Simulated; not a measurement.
# Vibrations of species on Ge(100)-2x1 dimers

Aim: bond lengths and vibrational modes of species bound on Ge(100)-2x1 dimers.

Main program and level: unnamed code; DFT PBE, scalar-relativistic, plane waves, PAW; PAW set soft_1.

**1. The bulk crystal behind the slab**

It takes space group Fd-3m (No. 227, cubic). The conventional cell has a = 5.720 Å, b = 5.720 Å, c = 5.720 Å, α = 90.00°, β = 90.00°, γ = 90.00°. Nearest to Ge lie 4 Ge at 2.48 Å.

Structure file:

```cif
data_structure
_symmetry_space_group_name_H-M 'P 1'
_symmetry_Int_Tables_number 1
_cell_length_a 4.0447
_cell_length_b 4.0447
_cell_length_c 4.0447
_cell_angle_alpha 60.000
_cell_angle_beta 60.000
_cell_angle_gamma 60.000
_cell_volume 46.79
loop_
_atom_site_label
_atom_site_type_symbol
_atom_site_fract_x
_atom_site_fract_y
_atom_site_fract_z
_atom_site_occupancy
Ge1 Ge 0.00000 0.00000 0.00000 1
Ge2 Ge 0.25000 0.25000 0.25000 1
```

**2. Relaxation of the host**

The host crystal is relaxed at the same level, and its volume sets the scale of the cells that follow.

The input, input.yaml:

```yaml
crystal:
  lattice:
    - [0.0, 2.86, 2.86]
    - [2.86, 0.0, 2.86]
    - [2.86, 2.86, 0.0]
  atoms:
    - { symbol: Ge, position: [0.0, 0.0, 0.0] }
    - { symbol: Ge, position: [0.25, 0.25, 0.25] }
kpoints:
  mp_grid: { grid: [10, 10, 10] }
hamiltonian:
  xc: pbe
  pseudopotentials: { kind: paw, paw: { folder: soft_1 } }
scf:
  occupations: { method: gaussian, width: 0.02 }
output:
  forces: true
  stress: true
  eigenvalues: true
relax:
  adjacent_minimum: "off"
  f_tol: 0.002
  max_steps: 60
  cell: { stress_tol: 0.02 }
```

The run is started by

```bash
dft run input.yaml --threads 8 --pin off --max-ram 20480MiB --backend cpu --events-out ev --progress --plain --runs-dir out
```

Numbers of over 12 decimals in the logs are rounded to 6 here.

What it wrote:

```text
The last accepted step is kept in <dir> (removed where the run ends without a failure and the disk answers)
Engine: dft, aarch64-unknown-linux-gnu
Pseudopotentials: kind: paw
Pseudopotential: Ge, paw, valence charge 14, recommended cutoff 420 eV (normal), soft_1/Ge.paw
Functional definition: PBE
  parameter kappa = 0.804
  parameter beta = 0.066725
  exchange = pbe_x(kappa = kappa, mu = beta*pi^2/3)
[...]
--- Relaxed structure (3 steps of the walk, 3 accepted, 1 SCFs on fresh bases) ---
  F+E_penalty+E_count = -8589.97761606 eV   max|allowed force component| = 5.551e-17 eV/Å   (the final SCF, on the basis selected at the relaxed cell)
  cell:  # Å, volume = 47.7922 Å³
    - [0, 2.880331, 2.880331]
    - [2.880331, 0, 2.880331]
    - [2.880331, 2.880331, 0]
  atoms:
    - { symbol: Ge, position: [0, 0, 0] }
    - { symbol: Ge, position: [0.25, 0.25, 0.25] }
[key lines of the parts left out:]
SCF converged after 7 iterations
Free energy (F): -8589.977616 eV
Fermi energy:    7.851248 eV
P = ⅓ Tr σ = 0.0167 GPa (0.167 kbar)
```

Elapsed: 2.9 s, on 8 threads of Arm Neoverse N1, shared host; peak memory 0.38 GiB; 18 s of CPU time.

The steps of the relaxation:

| step | energy less that of the first step (eV) | largest force component (eV/Å) | pressure (GPa) | volume (Å³) |
| --- | --- | --- | --- | --- |
| 1 | 0.0000 | 0.0000 | 1.34 | 46.79 |
| 2 | -0.0039 | 0.0000 | 0.23 | 47.62 |
| 3 | -0.0040 | 0.0000 | 0.01 | 47.79 |
| 4* | -0.0042 | 0.0000 | 0.02 | 47.79 |

Relaxation steps marked * repeat the geometry before them on a plane-wave basis chosen anew for their cell, so energy and pressure can jump there.

Forces are held to the 48 operations that the run works with; a distortion that breaks them can't arise in this run.

```csv
"conventional cell, symmetrised",before,after,change
a (Å),5.720,5.761,+0.7 %
b (Å),5.720,5.761,+0.7 %
c (Å),5.720,5.761,+0.7 %
volume (Å³/atom),23.39,23.90,+2.1 %
```

The relaxed structure:

```cif
data_structure
_symmetry_space_group_name_H-M 'P 1'
_symmetry_Int_Tables_number 1
_cell_length_a 4.0734
_cell_length_b 4.0734
_cell_length_c 4.0734
_cell_angle_alpha 60.000
_cell_angle_beta 60.000
_cell_angle_gamma 60.000
_cell_volume 47.79
loop_
_atom_site_label
_atom_site_type_symbol
_atom_site_fract_x
_atom_site_fract_y
_atom_site_fract_z
_atom_site_occupancy
Ge1 Ge 0.00000 0.00000 0.00000 1
Ge2 Ge 0.25000 0.25000 0.25000 1
```

Numbers from this step:

```
pressure          : 0.01671 GPa
volume per atom   : 23.90 Å³
gap on the k-mesh : 0 eV
```

The forces vanish by symmetry.

**3. Relaxation in the fixed cell: H on both atoms of the dimer**

The slab carries H on both atoms of the dimer. Its plane takes the lattice constant of the bulk relaxed at this level. The lowest layers and the H atoms that close the back face are held, and the other atoms relax. The program lengthens the typed cell of 25.9 Å along the normal to 45.5 Å, as its cut-off of the electrostatics needs, and moves no atom.

System of this step: H on both atoms of the dimer on Ge(100)-2x1 dimers. The cell holds 20 atoms: 14 Ge and 6 H. Its edges and angles: a = 8.147 Å, b = 4.073 Å, c = 45.468 Å, α = 90.0°, β = 90.0°, γ = 90.0°. It derives from Ge. Vacuum lies along c.

The input, input.yaml:

```yaml
crystal:
  lattice:
    - [8.1468058405, 0.0, 0.0]
    - [0.0, 4.0734029202, 0.0]
    - [0.0, 0.0, 25.940627047]
  atoms:
    - { symbol: Ge, position: [0.0, 0.0, 0.326079] }
    - { symbol: Ge, position: [0.5, 0.0, 0.326079] }
    - { symbol: Ge, position: [0.25, 0.0, 0.381597] }
    - { symbol: Ge, position: [0.75, 0.0, 0.381597] }
    - { symbol: Ge, position: [0.25, 0.5, 0.437115] }
    - { symbol: Ge, position: [0.75, 0.5, 0.437115] }
    - { symbol: Ge, position: [0.0, 0.5, 0.492633] }
    - { symbol: Ge, position: [0.5, 0.5, 0.492633] }
    - { symbol: Ge, position: [0.0, 0.0, 0.548151] }
    - { symbol: Ge, position: [0.5, 0.0, 0.548151] }
    - { symbol: Ge, position: [0.25, 0.0, 0.603668] }
    - { symbol: Ge, position: [0.75, 0.0, 0.603668] }
    - { symbol: Ge, position: [0.345722, 0.5, 0.653362] }
    - { symbol: Ge, position: [0.654278, 0.5, 0.653362] }
    - { symbol: H, position: [0.0, 0.314242, 0.291177] }
    - { symbol: H, position: [0.0, 0.685758, 0.291177] }
    - { symbol: H, position: [0.5, 0.314242, 0.291177] }
    - { symbol: H, position: [0.5, 0.685758, 0.291177] }
    - { symbol: H, position: [0.285234, 0.5, 0.708823] }
    - { symbol: H, position: [0.714766, 0.5, 0.708823] }
  periodic: [true, true, false]
kpoints:
  mp_grid: { grid: [4, 8, 1] }
hamiltonian:
  xc: pbe
  pseudopotentials: { kind: paw, paw: { folder: soft_1 } }
scf:
  occupations: { method: gaussian, width: 0.03 }
output:
  forces: true
  eigenvalues: true
relax:
  adjacent_minimum: "off"
  f_tol: 0.003
  max_steps: 120
  constraints: [{ sites: [0, 1, 2, 3, 14, 15, 16, 17] }]
```

What it wrote:

```text
Warning: crystal.periodic: the lattice vector that does not repeat stood 0.000° off the slab's normal, 25.941 Å along it as the deck builds it. The run solves the slab on a vector along the normal, 45.468 Å long, with every atom where it was (on the deck's vector they left 15.11 Å outside them, and the widest stretch free of ions among them is 1.44 Å). A fractional position that the run reports is one of the run's ce [...]
[...]
crystal.periodic: the lattice vector that does not repeat stood 0.000° off the slab's normal, 25.941 Å along it as the deck builds it. The run solves the slab on a vector along the normal, 45.468 Å long, with every atom where it was (on the deck's vector they left 15.11 Å outside them, and the widest stretch free of ions among them is 1.44 Å). A fractional position that the run reports is one of the run's cell, which [...]
[...]
Crystal: 20 atoms, lattice volume = 1508.866 Å³
Basis set: ecut = 420 eV, 29529 PW (Γ), exchange–correlation on 120×60×640 points (8 copies of the dense FFT grid, shifted against one another)
Bands: 122, of which v1, the nominal top of the filled ones, is band 101 counted from 1 (100 counted from 0)
Symmetry: 4 space group operations
[...]
k-points: 15 of 32
[...]
SCF iter   1: F=—  HF=-60224.581540 eV  |F-HF|=—  |Δ(HF+E_count)|=         —  Δρ=2.36e-2  dr2=7.37e0  ethr=3.10e-3  ⟨swp⟩=8.5  Hψ=7773  notcnv=0  defer=66
[...]
SCF iter  12: F=-60222.888886 eV  HF=-60222.888886 eV  |F-HF|=1.35e-8  |Δ(HF+E_count)|=   2.19e-7  Δρ=2.44e-6  dr2=8.78e-8  ethr=1.11e-10  ⟨swp⟩=18.3  Hψ=11126  notcnv=0
SCF 1 converged in 12 iterations: F = -60222.888886 eV  dr2 = 8.78e-8
[...]
relax step   1: F+E_penalty+E_count = -60222.88888629 eV  Δ(F+E_penalty+E_count) = +0.000e0 eV  max|allowed force component| = 8.545e-1 eV/Å  Δτ_max = 0.0000 Å  (12 SCF iters, dr2 threshold 2.25e-7 eV, accepted)
[...]
SCF iter   8: F=-60223.053334 eV  HF=-60223.053341 eV  |F-HF|=6.25e-6  |Δ(HF+E_count)|=   1.35e-5  Δρ=1.33e-5  dr2=7.73e-6  ethr=2.26e-8  ⟨swp⟩=14.5  Hψ=8811  notcnv=0
SCF 2 converged in 8 iterations: F = -60223.053334 eV  dr2 = 7.73e-6
[...]
relax step   2: F+E_penalty+E_count = -60223.05333434 eV  Δ(F+E_penalty+E_count) = -1.644e-1 eV  max|allowed force component| = 3.812e-1 eV/Å  Δτ_max = 0.1942 Å  (8 SCF iters, dr2 threshold 4.56e-5 eV, accepted)
SCF iter   1: F=—  HF=-60223.070602 eV  |F-HF|=—  |Δ(HF+E_count)|=         —  Δρ=2.57e-3  dr2=6.94e-2  ethr=2.05e-4  ⟨swp⟩=5.7  Hψ=3799  notcnv=0  defer=204
[...]
SCF iter   9: F=-60223.059028 eV  HF=-60223.059028 eV  |F-HF|=3.59e-8  |Δ(HF+E_count)|=   1.82e-7  Δρ=2.25e-6  dr2=1.06e-7  ethr=4.36e-10  ⟨swp⟩=2.6  Hψ=4759  notcnv=0
SCF 3 converged in 9 iterations: F = -60223.059028 eV  dr2 = 1.06e-7
relax step   3: F+E_penalty+E_count = -60223.05902791 eV  Δ(F+E_penalty+E_count) = -5.694e-3 eV  max|allowed force component| = 1.152e-1 eV/Å  Δτ_max = 0.1476 Å  (9 SCF iters, dr2 threshold 9.08e-6 eV, accepted)
[...]
relax step   4: F+E_penalty+E_count = -60223.07210070 eV  Δ(F+E_penalty+E_count) = -1.307e-2 eV  max|allowed force component| = 2.548e-2 eV/Å  Δτ_max = 0.0980 Å  (10 SCF iters, dr2 threshold 1.21e-6 eV, accepted)
[...]
relax step   5: F+E_penalty+E_count = -60223.07219345 eV  Δ(F+E_penalty+E_count) = -9.275e-5 eV  max|allowed force component| = 2.320e-3 eV/Å  Δτ_max = 0.0044 Å  (7 SCF iters, dr2 threshold 4.06e-8 eV, accepted)
[...]
SCF iter   3: F=-60223.072193 eV  HF=-60223.072193 eV  |F-HF|=1.86e-9  |Δ(HF+E_count)|=   2.92e-9  Δρ=2.70e-7  dr2=5.34e-9  ethr=1.99e-12  ⟨swp⟩=3.1  Hψ=5580  notcnv=0
SCF 6 converged in 3 iterations: F = -60223.072193 eV  dr2 = 5.34e-9
relax step   6: F+E_penalty+E_count = -60223.07219345 eV  Δ(F+E_penalty+E_count) = +1.237e-10 eV  max|allowed force component| = 2.307e-3 eV/Å  Δτ_max = 0.0000 Å  (3 SCF iters, accepted)
SCF converged after 3 iterations
Free energy (F): -60223.072193 eV
[...]
Internal energy: -60223.072193 eV  (E = F + TS)
E sigma→0 (E₀):  -60223.072193 eV
Fermi energy:    -4.291433 eV
[...]
--- Forces (eV/Å), atoms counted from 1 ---
  atom   1  Ge     0.00000000     0.00000000     0.01417023
  atom   2  Ge     0.00000000     0.00000000     0.10469542
  atom   3  Ge    -0.20910599     0.00000000    -0.25369027
  atom   4  Ge     0.20910599     0.00000000    -0.25369027
  atom   5  Ge     0.00064522     0.00000000     0.00075769
  atom   6  Ge    -0.00064522     0.00000000     0.00075769
  atom   7  Ge     0.00000000     0.00000000     0.00000861
  atom   8  Ge     0.00000000     0.00000000     0.00001089
  atom   9  Ge     0.00000000     0.00000000    -0.00204600
  atom  10  Ge     0.00000000     0.00000000    -0.00230661
  atom  11  Ge    -0.00122835     0.00000000     0.00006046
  atom  12  Ge     0.00122835     0.00000000     0.00006046
  atom  13  Ge    -0.00043775     0.00000000     0.00023261
  atom  14  Ge     0.00043775     0.00000000     0.00023261
  atom  15  H      0.00000000    -0.40678423     0.08941962
  atom  16  H      0.00000000     0.40678423     0.08941962
  atom  17  H      0.00000000    -0.39532414     0.10535294
  atom  18  H      0.00000000     0.39532414     0.10535294
  atom  19  H      0.00059246     0.00000000     0.00060492
  atom  20  H     -0.00059246     0.00000000     0.00060492
  max |Σ_I F_I| component: 8.50e-6 eV/Å
--- Band table (eV; the first three rows and the last of 15) ---
  k-point 0: bands = [... 97 lower, -5.5066, -5.2227, -4.8805, -4.7989, -3.6684, -3.5613, -3.4127, -3.2542, ... 17 higher]
  k-point 1: bands = [... 97 lower, -5.7616, -5.5952, -5.1286, -4.8658, -3.2481, -3.0461, -2.7602, -2.7132, ... 17 higher]
  k-point 2: bands = [... 97 lower, -5.8948, -5.6864, -5.4552, -4.9286, -3.3150, -3.0457, -2.8414, -2.1974, ... 17 higher]
  k-point 14: bands = [... 97 lower, -6.4585, -6.4549, -6.3743, -6.2593, -2.8405, -2.6758, -2.5203, -2.3807, ... 17 higher]
  ° read free of the cell's end (the report's vacuum.weakly_bound_levels)
  °? not known for the slab's own: over its row's bound_up_to_ev there, or no deeper under its free states than its continued_xc_part_ev in size
--- Relaxed structure (6 steps of the walk, 6 accepted, 0 SCFs on fresh bases) ---
  F+E_penalty+E_count = -60223.07219345 eV   max|allowed force component| = 2.307e-3 eV/Å
  cell:  # Å, volume = 1508.8656 Å³
    - [8.1468058405, 0.0, 0.0]
    - [0.0, 4.0734029202, 0.0]
    - [0.0, 0.0, 45.467998]
  atoms:
    - { symbol: Ge, position: [0.0, 0.0, 0.186036] }
    - { symbol: Ge, position: [0.5, 0.0, 0.186036] }
    - { symbol: Ge, position: [0.25, 0.0, 0.217711] }
    - { symbol: Ge, position: [0.75, 0.0, 0.217711] }
    - { symbol: Ge, position: [0.246347, 0.500000, 0.249100] }
    - { symbol: Ge, position: [0.753653, 0.500000, 0.249100] }
    - { symbol: Ge, position: [0.0, 0.500000, 0.282546] }
    - { symbol: Ge, position: [0.5, 0.500000, 0.278726] }
    - { symbol: Ge, position: [0.0, 0.0, 0.315198] }
    - { symbol: Ge, position: [0.5, 0.0, 0.309121] }
    - { symbol: Ge, position: [0.265432, 0.0, 0.343931] }
    - { symbol: Ge, position: [0.734568, 0.0, 0.343931] }
    - { symbol: Ge, position: [0.344926, 0.500000, 0.371829] }
    - { symbol: Ge, position: [0.655074, 0.500000, 0.371829] }
    - { symbol: H, position: [0.0, 0.314242, 0.166124] }
    - { symbol: H, position: [0.0, 0.685758, 0.166124] }
    - { symbol: H, position: [0.5, 0.314242, 0.166124] }
    - { symbol: H, position: [0.5, 0.685758, 0.166124] }
    - { symbol: H, position: [0.279427, 0.500000, 0.403976] }
    - { symbol: H, position: [0.720573, 0.500000, 0.403976] }
```

It took 8.6 min on 8 threads; peak memory 6.8 GiB.

Step by step:

| step | energy less that of the first step (eV) | largest force component (eV/Å) |
| --- | --- | --- |
| 1 | 0.0000 | 0.8545 |
| 2 | -0.1644 | 0.3812 |
| 3 | -0.1701 | 0.1152 |
| 4 | -0.1832 | 0.0255 |
| 5 | -0.1833 | 0.0023 |
| 6 | -0.1833 | 0.0023 |

Forces are held to the 4 operations that the run works with; a distortion that breaks them can't arise in this run.

The atoms that moved most (Å):

```csv
atom,dx,dy,dz,length
Ge10,0.000,0.000,-0.164,0.164
Ge11,0.126,0.000,-0.022,0.128
Ge12,-0.126,0.000,-0.022,0.128
Ge9,0.000,0.000,0.112,0.112
Ge8,0.000,0.000,-0.106,0.106
Ge7,0.000,0.000,0.068,0.068
H19,-0.047,0.000,-0.019,0.051
H20,0.047,0.000,-0.019,0.051
```

This step gave:

| Quantity | Value |
| --- | --- |
| gap on the k-mesh | 0.9586 eV |

The largest force component left on a free atom is 2.3 meV/Å.

(Part 1 of 3 ends here.)

[Logs are printed without paths, hosts, clocks, repeated set-up lines and the standing remarks that a program may print on its own settings, such as how far it seeks lower states.]

[Hosts, paths, dates, database ids (printed as entryN), source tags and the programs' standing remarks are cut or masked in the printed files.]
